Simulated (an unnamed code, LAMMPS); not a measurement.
# Liquid (K,Li)2CO3 at 1000 K (186 atoms): cost and accuracy of settings, part 2 of 3

One fixed geometry of liquid (K,Li)2CO3 at 1000 K (186 atoms) is solved on a ladder of settings. A setting counts as converged where the r.m.s. difference of forces stays under 1 % of the r.m.s. force.

unnamed code; Kohn-Sham DFT, PBE, PAW (set soft_2), plane waves.

The cell: 31 C, 93 O, 24 K and 38 Li. The network of bonds at the start is that of the classical potential that made the cell. Sampling is at Γ alone, for a cell whose shortest periodic width is 14 Å.

So far. Step 5 (Functional LDA): Forces differ from the reference by 309 meV/Å r.m.s., 13 % of their size; the pressure by -5.0 GPa and the gap by -0.11 eV. Step 6 (Cutoff 250 eV): Forces differ from the reference by 282 meV/Å r.m.s., 12 % of their size, far over a tolerance of 1 %; the energy by +1109 meV/atom, the pressure by +0.35 GPa and the gap by +0.017 eV. The setting is coarser than the default on purpose.

## Step 7: Charge +1 (smearing 0.025 eV, spin polarised)

One electron is taken out with the atoms held, which probes the frontier levels; spin is allowed. Besides, the occupations change to fermi-dirac smearing of 0.025 eV.

input.yaml reads:

```yaml
crystal:
  lattice:
    - [13.88403, 0.0, 0.0]
    - [0.0, 13.88403, 0.0]
    - [0.0, 0.0, 13.88403]
  atoms:
    [... the 186 atom lines of step 3 ...]
total_charge: 1
kpoints:
  mp_grid: { grid: [1, 1, 1] }
hamiltonian:
  xc: pbe
scf:
  occupations: { method: fermi_dirac, width: 0.025 }
  lower_state_search: "off"
output:
  forces: true
  stress: true
  populations: intrinsic
  dos:
    method: { smearing: { sigma: 0.1 } }
    de: 0.1
    projected: { site_lists: { C: [C], K: [K], Li: [Li], O: [O] } }
  eigenvalues: true
  write_density: true
  write_potential: true
  volumetric_format: npy
magnetization:
  spin_polarized: true
```

On the command line:

```sh
dft run input.yaml --threads 8 --pin off --max-ram 15872MiB --backend cpu --events-out ev --progress --plain --runs-dir out
```

Run time: 4.5 min. Hardware: 8 threads of Arm Neoverse V1, shared host; peak memory 8 GiB.

Keys that differ from the reference: magnetization.spin_polarized = true, scf.lower_state_search = "off", scf.occupations.method = "fermi_dirac", scf.occupations.width = 0.025 and total_charge = 1.

Forces differ from the reference by 78 meV/Å r.m.s., 3.4 % of their size. It took 4.4 times the reference's time (shared host, so rough). The charged cell sits on a uniform background, and 6 levels, counted over both spins, are partly filled, with a moment of 0.88 μB; smearing, self-interaction or a start without moments can each leave the charge so.

Read from the output:

```yaml
free_energy: -105305.1106 eV
free_energy_per_atom: -566.1565 eV/atom
scf_cycles: 49
pressure: 4.421 GPa
r_m_s_force_component: 2.281 eV/Å
longest_force: 15.97 eV/Å
fermi_energy: 2.637 eV
levels_partly_filled_by_over_2_per_cent: 6
total_moment: 0.8826 μB
absolute_moment: 0.9815 μB
```

Length of the force by element and coordination:

| element | coordination | atoms | mean length of the force (eV/Å) | spread | least | most |
| --- | --- | --- | --- | --- | --- | --- |
| C | all | 31 | 4.68 | 1.96 | 1.15 | 8.84 |
| K | all | 24 | 0.562 | 0.285 | 0.218 | 1.26 |
| K | 5 | 4 | 0.616 | 0.397 | 0.22 | 1.26 |
| K | 6 | 10 | 0.510 | 0.242 | 0.262 | 0.978 |
| K | 7 | 6 | 0.561 | 0.298 | 0.218 | 1.16 |
| K | 8 | 3 | 0.638 | 0.212 | 0.383 | 0.902 |
| K | 9 | 1 | 0.653 | 0 | 0.653 | 0.653 |
| Li | all | 38 | 0.659 | 0.287 | 0.171 | 1.37 |
| Li | 3 | 6 | 0.776 | 0.248 | 0.361 | 1.19 |
| Li | 4 | 20 | 0.683 | 0.346 | 0.171 | 1.37 |
| Li | 5 | 11 | 0.546 | 0.111 | 0.393 | 0.709 |
| Li | 6 | 1 | 0.730 | 0 | 0.730 | 0.730 |
| O | all | 93 | 3.76 | 2.85 | 0.697 | 16.0 |
| O | 2 | 1 | 2.37 | 0 | 2.37 | 2.37 |
| O | 3 | 8 | 3.86 | 1.88 | 1.65 | 6.66 |
| O | 4 | 43 | 3.73 | 3.02 | 0.697 | 16.0 |
| O | 5 | 37 | 3.69 | 2.65 | 0.957 | 11.1 |
| O | 6 | 4 | 4.99 | 4.11 | 1.35 | 11.9 |

Intrinsic-atomic-orbital charges by element and coordination:

| element | coordination | atoms | mean charge (e) | spread | least | most |
| --- | --- | --- | --- | --- | --- | --- |
| C | all | 31 | 0.608 | 0.019 | 0.558 | 0.645 |
| K | all | 24 | 0.852 | 0.0126 | 0.835 | 0.877 |
| K | 5 | 4 | 0.858 | 0.0045 | 0.851 | 0.863 |
| K | 6 | 10 | 0.858 | 0.0119 | 0.842 | 0.877 |
| K | 7 | 6 | 0.848 | 0.013 | 0.835 | 0.874 |
| K | 8 | 3 | 0.84 | 0.0037 | 0.837 | 0.845 |
| K | 9 | 1 | 0.835 | 0 | 0.835 | 0.835 |
| Li | all | 38 | 0.775 | 0.0138 | 0.751 | 0.804 |
| Li | 3 | 6 | 0.794 | 0.0072 | 0.783 | 0.804 |
| Li | 4 | 20 | 0.772 | 0.012 | 0.751 | 0.795 |
| Li | 5 | 11 | 0.773 | 0.0101 | 0.761 | 0.792 |
| Li | 6 | 1 | 0.752 | 0 | 0.752 | 0.752 |
| O | all | 93 | -0.728 | 0.0458 | -0.875 | -0.64 |
| O | 2 | 1 | -0.649 | 0 | -0.649 | -0.649 |
| O | 3 | 8 | -0.706 | 0.0371 | -0.763 | -0.641 |
| O | 4 | 43 | -0.721 | 0.0405 | -0.824 | -0.64 |
| O | 5 | 37 | -0.739 | 0.0452 | -0.875 | -0.665 |
| O | 6 | 4 | -0.780 | 0.0503 | -0.846 | -0.705 |

States in the cell by windows of 1 eV, zero at the Fermi level; the larger projections on atomic orbitals stand beside the total:

| from (eV) | to (eV) | total up | total down | O p | C p | O s | K p |
| --- | --- | --- | --- | --- | --- | --- | --- |
| -18 | -17 | 7.1 | 7.3 | 0.3 | 3.3 | 10.4 | 0.0 |
| -17 | -14 | 0.0 | 0.0 | 0.0 | 0.0 | 0.0 | 0.0 |
| -14 | -13 | 17.4 | 17.4 | 0.2 | 0.0 | 0.0 | 34.3 |
| -13 | -12 | 54.3 | 54.3 | 1.1 | 0.2 | 0.1 | 106.6 |
| -12 | -11 | 0.3 | 0.3 | 0.0 | 0.0 | 0.0 | 0.7 |
| -11 | -9 | 0.0 | 0.0 | 0.0 | 0.0 | 0.0 | 0.0 |
| -9 | -8 | 7.9 | 7.8 | 8.8 | 0.3 | 4.1 | 0.1 |
| -8 | -7 | 26.9 | 27.0 | 30.4 | 3.2 | 13.3 | 0.4 |
| -7 | -6 | 61.2 | 60.7 | 77.5 | 26.4 | 13.4 | 0.5 |
| -6 | -5 | 28.0 | 28.5 | 36.1 | 12.3 | 6.7 | 0.2 |
| -5 | -4 | 0.0 | 0.0 | 0.0 | 0.0 | 0.0 | 0.0 |
| -4 | -3 | 7.5 | 7.0 | 13.5 | 0.1 | 0.1 | 0.0 |
| -3 | -2 | 62.4 | 61.5 | 117.9 | 0.5 | 0.4 | 0.2 |
| -2 | -1 | 54.0 | 55.5 | 105.9 | 0.4 | 0.2 | 0.2 |
| -1 | 0 | 30.3 | 28.1 | 57.3 | 0.1 | 0.1 | 0.0 |
| 0 | 1 | 0.8 | 3.0 | 3.7 | 0.0 | 0.0 | 0.0 |
| 1 | 2 | 0.0 | 0.0 | 0.0 | 0.0 | 0.0 | 0.0 |
| 2 | 3 | 1.0 | 1.0 | 0.8 | 0.6 | 0.1 | 0.0 |
| 3 | 4 | 6.2 | 6.1 | 2.4 | 2.4 | 0.9 | 0.0 |
| 4 | 5 | 20.8 | 20.7 | 8.8 | 9.9 | 1.7 | 0.1 |

Between -26 and -18 eV lie 172 more states.

The stored curve holds about 884 of the 1011 electrons; the rest, give or take the few that broadening carries across the Fermi level, lie in deeper levels below its range.

The levels nearest the highest filled one (over half full), pooled over k-points and spins:

| level less the highest filled one (eV) | occupation |
| --- | --- |
| -0.0708 | 0.96 |
| -0.0626 | 0.946 |
| -0.0561 | 0.931 |
| -0.0352 | 0.853 |
| -0.027 | 0.807 |
| 0 | 0.588 |
| 2.09 | 0 |
| 2.10 | 0 |
| 3.10 | 0 |
| 3.10 | 0 |
| 3.40 | 0 |
| 3.40 | 0 |

Spin density in the bc plane at fractional x = 0.261, with atoms of C and O and K and Li within 0.2 Å of it.

Ten even steps from '0' (-0.26 × 1e-2 e/Å³) to '9' (6.82 × 1e-2 e/Å³), each cell a mean:
```
000000000000000000000000179210000000000
000000000000000000000000011110000000000
000000000000000000000000000000000000000
000000000000000000000000000001100000000
000000000000000000000001000482000000000
000000000000000000000000000352000000000
000000000000000000000000000000000000000
000000000000000000000000000000000000000
000000000000000000000000000000000000000
000000000000000000000000000000000000000
000000000000000000000000000000000000000
000000000000000000110000000000000000000
000000010000000000110000000000000000000
000000000000000000000000000000000000000
000000000000000000000000000000000000000
001121000000000000000000000000000000000
000000000000000000000000000000000000000
000000000000000000000000000000000000000
000000000000000000000000000000000000000
000000000000000000000000000000000000000
000000000000000000000000000000000000000
000000000000000000000000000000000000000
000000000000000000000000000000000000000
000000000000000000000000012000000000000
```
Columns run along b (13.9 Å), rows up along c (13.9 Å). Atoms in or near the plane, at fractional coordinates: C at (0.67, 0.87), O at (0.68, 0.20), C at (0.31, 0.73), O at (0.09, 0.35), O at (0.17, 0.48), C at (0.06, 0.04), C at (0.85, 0.61), O at (0.91, 0.68), K at (0.90, 0.88), K at (0.90, 0.38), Li at (0.33, 0.12), Li at (0.42, 0.88).

Electrostatic potential energy in the bc plane at fractional x = 0.261, with atoms of C and O and K and Li within 0.2 Å of it. With pseudopotentials it is smooth inside the atoms' cores, unlike the true potential.

Ten even steps from '0' (-39 eV) to '9' (8 eV), each cell a mean:
```
986459999999999988899999940169998888899
999889999999998766899999852379998632368
999999999999987412689998500279997300038
999999999999998656899965510246898621268
999999999998888889999987887402799887889
999999999974355248999999999877999999999
999888999850004358999989999999999975589
998777899985468999998888899999998720049
998888899998899999998888899999862002489
999999999876789999999999999998541016999
999999999743479999999999999999988778999
999997336876789999978999999999999999999
999883004999999999866999999999999988899
998767679999999999999998889999998643478
995226999999999999999987788999987300048
983005999999989999999887788999988511268
998669999997437999999998889999999877789
999999999986115899999999998899999999999
999999999998778899999999941169999999999
999999999998878999999999931169999999999
999987999986435888888899998999999999999
577511599986325788766789999999999999974
420025899999888888777899999999988899985
720158999999999999888999997799988899999
```
Columns run along b (13.9 Å; values clipped at the 3rd and 97th percentile), rows up along c (13.9 Å). Atoms in or near the plane, at fractional coordinates: C at (0.67, 0.87), O at (0.68, 0.20), C at (0.31, 0.73), O at (0.09, 0.35), O at (0.17, 0.48), C at (0.06, 0.04), C at (0.85, 0.61), O at (0.91, 0.68), K at (0.90, 0.88), K at (0.90, 0.38), Li at (0.33, 0.12), Li at (0.42, 0.88).

## Step 8: Support functions low

The cell is solved in localised support functions.

This step: Kohn-Sham DFT, PBE, PAW (set soft_2), localised support functions (low) (unnamed code).

input.yaml, the sections that differ from step 7:

```yaml
scf:
  occupations: { method: gaussian, width: 0.05 }
  eigensolver: { kind: { support_functions: { accuracy: low } } }
  max_iter: 150
output:
  forces: true
  stress: true
  populations: true
  dos:
    method: { smearing: { sigma: 0.08 } }
    de: 0.1
    projected: { site_lists: { C: [C], K: [K], Li: [Li], O: [O] } }
  eigenvalues: true
# crystal, kpoints, hamiltonian: as in step 7
# total_charge: removed
# magnetization: removed
```

Elapsed: 3.6 min, on 8 threads; peak memory 8.1 GiB.

The program notes that the band table was not solved further than the SCF left it and it switched symmetry off.

Keys that differ from the reference: support_functions.accuracy = "low" and scf.max_iter = 150.

Forces differ from the reference by 5.6 meV/Å r.m.s., 0.24 % of their size, well within a tolerance of 1 %; the energy by -4.9 meV/atom and the pressure by -0.021 GPa. It took 3.6 min and 14 cycles; the reference's time can't be set against it, since the two runs asked for unlike analyses.

## Step 9: Functional r2SCAN (500 eV)

The meta-GGA r2SCAN uses the kinetic energy density as well as the density and its gradient. Besides, the cutoff goes from 420 to 500 eV.

This step: Kohn-Sham DFT, r2SCAN, PAW (set soft_2), plane waves (unnamed code).

input.yaml, the sections that differ from step 8:

```yaml
hamiltonian:
  xc: r2scan
scf:
  occupations: { method: gaussian, width: 0.05 }
output:
  forces: true
  stress: true
  populations: true
  dos:
    method: { smearing: { sigma: 0.15 } }
    de: 0.1
    projected: { site_lists: { C: [C], K: [K], Li: [Li], O: [O] } }
  eigenvalues: true
# crystal, kpoints: as in step 8
```

Run time: 2 min. Hardware: 8 threads; peak memory 8.9 GiB; 15 min of CPU time.

Forces differ from the reference by 228 meV/Å r.m.s., 9.9 % of their size; the pressure by -2.5 GPa and the gap by +0.43 eV. It took 2 min and 11 cycles; the reference's time can't be set against it, since the two runs asked for unlike analyses.

## Step 10: Cost against change

Each row is set against the plane-wave reference (Kohn-Sham DFT, PBE, PAW (set soft_2), plane waves; r.m.s. force component 2.30 eV/Å). Energies are set beside the reference only for runs with its functional, potentials and electron count. The program adds a Pulay correction for the finite basis to its stress, so pressure follows the cutoff otherwise than in a code without one. Times are for 8 threads of Arm Neoverse V1, shared host. The reference's time includes grids, which some other runs skip.

| run | Δ force, r.m.s. (meV/Å) | share of r.m.s. force (%) | Δ energy (meV/atom) | Δ pressure (GPa) | Δ gap (eV) | cycles | time | host memory (GiB) |
| --- | --- | --- | --- | --- | --- | --- | --- | --- |
| reference | - | - | - | - | - | 11 | 61 s | 4.5 |
| spin polarised § | 0.007 | 3.0e-4 | 0 | 0 | 0 | 16 | 87 s | 7.3 |
| functional LDA | 309 | 13.4 | - | -4.98 | -0.105 | 12 | 58 s | 4.3 |
| cutoff 250 eV | 282 | 12.3 | 1109 | 0.350 | 0.0166 | 12 | 34 s | 2.4 |
| charge +1 (smearing 0.025 eV, spin polarised) | 78.1 | 3.39 | - | - | - | 49 | 4.5 min | 8.0 |
| support functions low | 5.57 | 0.242 | -4.89 | -0.0213 | 0.002 | 14 | 3.6 min | 8.1 |
| functional r2SCAN (500 eV) | 228 | 9.88 | - | -2.52 | 0.431 | 11 | 2 min | 8.9 |

§ No starting moments were typed, so this run doesn't test for magnetism.

## Step 11: The reference in detail

With the settings judged, the reference run is read for its physics.

Length of the force by element:

| element | coordination | atoms | mean length of the force (eV/Å) | spread | least | most |
| --- | --- | --- | --- | --- | --- | --- |
| C | all | 31 | 4.73 | 1.98 | 1.21 | 8.82 |
| K | all | 24 | 0.580 | 0.281 | 0.239 | 1.32 |
| Li | all | 38 | 0.683 | 0.302 | 0.22 | 1.36 |
| O | all | 93 | 3.80 | 2.87 | 0.676 | 16.0 |

Löwdin charges by element (they lack the spilled electrons, 0.050 e an atom on average):

| element | coordination | atoms | mean charge (e) | spread | least | most |
| --- | --- | --- | --- | --- | --- | --- |
| C | all | 31 | 0.645 | 0.0212 | 0.596 | 0.685 |
| K | all | 24 | 0.848 | 0.0118 | 0.834 | 0.871 |
| Li | all | 38 | 0.776 | 0.0134 | 0.753 | 0.805 |
| O | all | 93 | -0.651 | 0.0437 | -0.783 | -0.561 |

Density of states as counts of states in windows of 1 eV (from the Fermi level), total and the larger projections:

| from (eV) | to (eV) | total | O p | C p | O s | K p |
| --- | --- | --- | --- | --- | --- | --- |
| -14 | -13 | 86.2 | 0.9 | 0.2 | 0.1 | 84.7 |
| -13 | -11 | 0.0 | 0.0 | 0.0 | 0.0 | 0.0 |
| -11 | -10 | 0.2 | 0.1 | 0.0 | 0.1 | 0.0 |
| -10 | -9 | 33.5 | 18.8 | 0.7 | 8.8 | 0.2 |
| -9 | -8 | 52.1 | 30.2 | 7.3 | 9.6 | 0.3 |
| -8 | -7 | 128.5 | 82.3 | 26.8 | 14.9 | 0.5 |
| -7 | -6 | 33.4 | 21.3 | 7.2 | 3.9 | 0.1 |
| -6 | -5 | 0.2 | 0.1 | 0.1 | 0.0 | 0.0 |
| -5 | -4 | 35.2 | 33.1 | 0.2 | 0.1 | 0.1 |
| -4 | -3 | 135.8 | 129.7 | 0.5 | 0.4 | 0.3 |
| -3 | -2 | 82.1 | 79.4 | 0.3 | 0.2 | 0.1 |
| -2 | -1 | 49.0 | 48.1 | 0.1 | 0.1 | 0.0 |
| -1 | 0 | 7.9 | 7.8 | 0.0 | 0.0 | 0.0 |
| 0 | 1 | 2.0 | 0.8 | 0.6 | 0.1 | 0.0 |
| 1 | 2 | 2.2 | 0.3 | 0.2 | 0.3 | 0.0 |
| 2 | 3 | 19.0 | 3.8 | 3.9 | 1.1 | 0.0 |
| 3 | 4 | 43.9 | 9.3 | 10.4 | 1.6 | 0.1 |
| 4 | 5 | 62.4 | 9.7 | 10.0 | 1.7 | 0.1 |

Between -26 and -14 eV lie 244 more states.

The stored curve holds about 888 of the 1012 electrons; the rest, give or take the few that broadening carries across the Fermi level, lie in deeper levels below its range.

The levels nearest the highest filled one (over half full), pooled over k-points and spins:

| level less the highest filled one (eV) | occupation |
| --- | --- |
| -0.330 | 2 |
| -0.265 | 2 |
| -0.227 | 2 |
| -0.151 | 2 |
| -0.119 | 2 |
| 0 | 2 |
| 1.54 | 0 |
| 2.58 | 0 |
| 2.89 | 0 |
| 3.01 | 0 |
| 3.06 | 0 |
| 3.28 | 0 |

Electrostatic potential energy in the bc plane at fractional x = 0.261, with atoms of C and O and K and Li within 0.2 Å of it. With pseudopotentials it is smooth inside the atoms' cores, unlike the true potential.

Ten even steps from '0' (-39 eV) to '9' (9 eV), each cell a mean:
```
986459999999999988999999940169998888889
999889999999998766899999852379998632368
999999999999987412689998500279997300037
999999999999998656899975510246998621258
999999999998888889999987887412799887889
999999999974355248999999999877999999999
998888999850004358999989999999999975589
998777899975468999998888899999998720049
998888899998899999998888899999862002489
999999999876789999999999999998541016899
999999999743479999999999999999988778999
999997336876789999978999999999999999999
999883004999999999866999999999999988899
998767679999999999999998889999998643478
995226999999999999999987778899987300048
983005999999999999999887788999988511268
998669999997437999999988889999999877789
999999999986115899999999998899999999999
999999999998778899999999930169999999999
999999999998878999999999931169999999999
999987999986435888888899998999999999999
577511599986325788766789999999999999974
420025899999888888777899999999988899985
720158999999999999888999997799988899999
```
Columns run along b (13.9 Å; values clipped at the 3rd and 97th percentile), rows up along c (13.9 Å). Atoms in or near the plane, at fractional coordinates: C at (0.67, 0.87), O at (0.68, 0.20), C at (0.31, 0.73), O at (0.09, 0.35), O at (0.17, 0.48), C at (0.06, 0.04), C at (0.85, 0.61), O at (0.91, 0.68), K at (0.90, 0.88), K at (0.90, 0.38), Li at (0.33, 0.12), Li at (0.42, 0.88).

Valence density in the bc plane at fractional x = 0.261, with atoms of C and O and K and Li within 0.2 Å of it. It is the smooth field of the valence electrons, not physical close to the nuclei.

Values in e/Å³, 13 rows by 16 columns, each cell a mean:
```
0.3 1.2 0.3 0.0 0.0 0.0 0.1 0.0 0.0 0.1 2.1 2.3 0.1 0.2 0.9 0.3
0.1 0.1 0.0 0.0 0.0 0.0 2.4 1.0 0.1 0.8 1.5 1.2 0.3 0.8 3.5 1.1
0.0 0.0 0.0 0.0 0.2 0.4 0.9 0.2 0.2 0.9 0.6 2.5 1.3 0.1 0.4 0.1
0.0 0.1 0.1 0.2 1.0 1.5 2.1 0.3 0.1 0.1 0.1 0.2 0.1 0.2 2.0 0.7
0.1 0.2 0.2 0.1 0.3 0.3 0.1 0.0 0.1 0.1 0.0 0.1 0.7 1.3 3.2 1.1
0.0 0.0 0.2 0.1 1.4 0.2 0.0 0.1 0.1 0.0 0.0 0.2 0.9 0.9 0.4 0.0
0.1 0.2 3.0 1.9 0.2 0.0 0.0 0.6 1.0 0.1 0.0 0.0 0.0 0.1 0.1 0.0
0.2 1.4 1.0 0.4 0.0 0.0 0.0 0.1 0.2 0.2 0.1 0.0 0.0 0.7 2.5 0.7
0.6 4.2 0.9 0.1 0.3 0.7 0.1 0.0 0.0 0.3 0.2 0.0 0.0 0.6 2.2 0.6
0.0 0.2 0.1 0.1 0.5 1.4 0.6 0.2 0.0 0.1 0.8 0.7 0.1 0.0 0.0 0.0
0.0 0.1 0.1 0.0 0.1 0.2 0.2 0.1 0.0 0.1 2.8 2.6 0.1 0.0 0.0 0.0
1.0 1.5 1.8 0.1 0.2 2.7 0.1 0.3 0.5 0.1 0.1 0.1 0.0 0.0 0.1 1.0
1.3 1.8 0.7 0.1 0.0 0.1 0.0 0.1 0.2 0.1 0.4 0.4 0.1 0.1 0.1 0.6
```
Columns run along b (13.9 Å), rows up along c (13.9 Å). Atoms in or near the plane, at fractional coordinates: C at (0.67, 0.87), O at (0.68, 0.20), C at (0.31, 0.73), O at (0.09, 0.35), O at (0.17, 0.48), C at (0.06, 0.04), C at (0.85, 0.61), O at (0.91, 0.68), K at (0.90, 0.88), K at (0.90, 0.38), Li at (0.33, 0.12), Li at (0.42, 0.88).

Mean Löwdin charges: C +0.65, K +0.85, Li +0.78, O -0.65 e (they miss 0.92 % of the electrons, so they add up to more than the cell's charge). The largest share in the top eV of filled states is O p (99 % of the projected weight), and in the lowest eV of empty states O p (32 % of the projected weight).

(Part 2 of 3 ends here.)

[Logs are printed without paths, hosts, clocks, repeated set-up lines and the standing remarks that a program may print on its own settings, such as how far it seeks lower states.]

[Hosts, paths, dates, database ids (printed as entryN), source tags and the programs' standing remarks are cut or masked in the printed files.]
